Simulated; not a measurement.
# Adsorbates on Al(111): work function and surface dipole (PBE)

How does each adsorbate change the work function of Al(111), and what dipole does that imply?

All values are computed: unnamed code, PBE, plane waves, scalar-relativistic unless marked; slabs or sheets with vacuum, the vacuum level from the planar mean of the electrostatic potential. One adsorbate a cell on the upper face, with a dipole correction; the clean face is a 1×1 run at the same level, relaxed.

| adsorbate | cell | area (Å²) | work function (eV) | change (eV) | dipole (D) |
| --- | --- | --- | --- | --- | --- |
| Cs | 2x2 | 28.3 | 1.79 | -2.23 | +1.67 |
| H2O | 2x2 | 28.3 | 3.05 | -0.97 | +0.73 |
| CH2 | 2x2 | 28.3 | 3.41 | -0.61 | +0.46 |
| CH | 2x2 | 28.3 | 3.91 | -0.11 | +0.08 |
| N2 | 2x2 | 28.3 | 4.04 | +0.02 | -0.02 |
| Sn | 2x2 | 28.3 | 4.25 | +0.23 | -0.17 |
| CH3 | 2x2 | 28.3 | 4.30 | +0.28 | -0.21 |
| Te | 2x2 | 28.3 | 4.32 | +0.30 | -0.23 |
| Se | 2x2 | 28.3 | 4.43 | +0.41 | -0.31 |

The changes run from -2.23 eV (Cs) to +0.41 eV (Se). For the single atoms the dipole against electronegativity has correlation -0.96: electropositive atoms give charge to the metal and sit positive, which lowers the barrier, and electronegative ones do the reverse.

**Worked step.** The Helmholtz relation is ΔΦ = −μ/(ε₀A), with μ the dipole of one cell along the outward normal; in working units μ (D) = −ΔΦ (eV) × A (Å²) / 37.7. For Cs: −(-2.23) × 28.3 / 37.7 = +1.67 D. This is the whole change of the surface dipole, the metal's response included, and neighbouring dipoles weaken each other at these coverages.

Slabs of four or five layers; the site is the one reached from one start.

In 4 of the 27 runs the program warns that some density reaches the dipole ramp in the vacuum, so their vacuum levels can be a little off.

Wall times in the study that this comes from, which may hold more runs than are used here (PBE, cutoff 420 eV), on shared hosts:

| run | formula | atoms | k-mesh | hardware | runs | wall time |
| --- | --- | --- | --- | --- | --- | --- |
| relaxation of atoms and DOS | Al | 4 | 18×18×1 | 4 threads of Intel Xeon 6975P-C (Granite Rapids) | 1 | 4 s |
| relaxation of atoms | CsAl16 | 17 | 6×6×1 | 4 threads of Intel Xeon 6975P-C (Granite Rapids) | 1 | 58 s |
| SCF, states at listed k-points, fields at the nuclei and DOS | CsAl16 | 17 | 12×12×1 | 4 threads of Intel Xeon 6975P-C (Granite Rapids) | 1 | 90 s |
| relaxation of atoms and DOS | Al | 4 | 18×18×1 | 4 threads of Intel Xeon Platinum 8375C at 2.90GHz (Ice Lake) | 1 | 5 s |
| relaxation of atoms | Al16H2O | 19 | 6×6×1 | 4 threads of Intel Xeon Platinum 8375C at 2.90GHz (Ice Lake) | 1 | 47 s |
| SCF, states at listed k-points and DOS | Al16H2O | 19 | 12×12×1 | 4 threads of Intel Xeon Platinum 8375C at 2.90GHz (Ice Lake) | 1 | 93 s |
| relaxation of atoms and DOS | Al | 4 | 18×18×1 | 4 threads of Arm Neoverse V2 | 4 | 5.2 to 6.2 s each |
| relaxation of atoms | various | 17 to 19 | 6×6×1 | 4 threads of Arm Neoverse V2 | 4 | 51 s to 2.9 min each |
| SCF, states at listed k-points, fields at the nuclei and DOS | Al16H2C; Al16HC; Al16Se | 17 to 19 | 12×12×1 | 4 threads of Arm Neoverse V2 | 3 | 57 s to 2 min each |
| relaxation of atoms and DOS | Al | 4 | 18×18×1 | 4 threads of Intel Xeon Platinum 8124M at 3.00GHz (Skylake/Cascade Lake) | 1 | 6.9 s |
| relaxation of atoms | Al8N | 18 | 6×6×1 | 4 threads of Intel Xeon Platinum 8124M at 3.00GHz (Skylake/Cascade Lake) | 1 | 5.5 min |
| SCF, states at listed k-points, fields at the nuclei and DOS | Al8N | 18 | 12×12×1 | 4 threads of Intel Xeon Platinum 8124M at 3.00GHz (Skylake/Cascade Lake) | 1 | 2.2 min |
| relaxation of atoms and DOS | Al | 4 | 18×18×1 | 4 threads of Arm Neoverse V1 | 1 | 6.5 s |
| relaxation of atoms | Al16Sn | 17 | 6×6×1 | 4 threads of Arm Neoverse V1 | 1 | 3.4 min |
| SCF, states at listed k-points, fields at the nuclei and DOS | Al16Sn | 17 | 12×12×1 | 4 threads of Arm Neoverse V1 | 1 | 2.5 min |
| relaxation of atoms and DOS | Al | 4 | 18×18×1 | 4 threads of Intel Xeon Platinum 8559C (Emerald Rapids) | 1 | 4.7 s |
| relaxation of atoms | Al16H3C | 20 | 6×6×1 | 4 threads of Intel Xeon Platinum 8559C (Emerald Rapids) | 1 | 1.9 min |
| SCF, states at listed k-points and DOS | Al16H3C | 20 | 12×12×1 | 4 threads of Intel Xeon Platinum 8559C (Emerald Rapids) | 1 | 67 s |
| SCF, states at listed k-points and DOS | Al16Te | 17 | 12×12×1 | 4 threads of Arm Neoverse V2 | 1 | 2.1 min |
